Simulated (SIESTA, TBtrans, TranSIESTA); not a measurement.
# two Pt(111) faces with their outer planes 3.7 Å apart: current against bias, fitted and tested on a withheld row

System: two Pt(111) faces with their outer planes 3.7 Å apart, 12 Pt in the cell. Cell as run: a = 2.807, b = 2.807, c = 28.913 Å, angles 90.0, 90.0, 60.0°, 12 atoms.

Method: PBE, numerical atomic orbitals (SZP), PseudoDojo norm-conserving files converted to PSML; open system by non-equilibrium Green functions (SIESTA 5.4.2, TranSIESTA 5.4.2 and TBtrans 5.4.2). The geometry stands as built, unrelaxed. Spin-orbit coupling is left out.

Current through one cell, both spins, from the zero-bias transmission.

Computed values, one withheld:

| bias (V) | current (μA) |
| --- | --- |
| 0 | 0.00 |
| 0.25 | 8.30 |
| 0.5 | 16.62 |
| 0.75 | 24.91 |
| 1 | 33.37 |
| 1.25 | ? |
| 1.5 | 48.87 |

**Question.** What current should the row at bias = 1.25 V hold? Fit a suitable law to the other rows.

**Law.** With a transmission fixed at zero bias and a window split evenly, the current is odd in the bias: the first term is the conductance and the next ones follow the change of the transmission across the window. In symbols, I = c1 V + c3 V³ + c5 V⁵, with current in μA.

**Fit.** Least squares on 5 rows gives c1 = 33.0306, c3 = 0.71314 and c5 = -0.40566.

| bias (V) | computed | fit | computed − fit |
| --- | --- | --- | --- |
| 0.25 | 8.30 | 8.268 | 0.032 |
| 0.5 | 16.62 | 16.592 | 0.028 |
| 0.75 | 24.91 | 24.978 | -0.068 |
| 1 | 33.37 | 33.338 | 0.032 |
| 1.5 | 48.87 | 48.872 | -0.002 |

In this fit the linear term is a conductance of 0.426 G₀ (G₀ = 77.48 μS).

**Prediction.** At bias = 1.25 V the law predicts 41.443 μA. The computed value is 41.41 μA, 0.033 below the prediction (0.1 % of it). The row lies between fitted rows, so this is an interpolation. The miss is about equal to the rms residual of the fit, 0.038.

Measured cost of this study's runs, whether or not they are used above (TBtrans, transmission, PBE, Pt, 12 atoms, k-mesh 10×10×2, basis SZP, transverse mesh 18×18): 6 runs, 20 to 21 s each, on 4 MPI ranks of Arm Neoverse V1, shared host.

Each time is that of one step. Some steps read the files of earlier runs, which need not all be listed here.

[Hosts, paths, dates, database ids (printed as entryN), source tags and the programs' standing remarks are cut or masked in the printed files.]
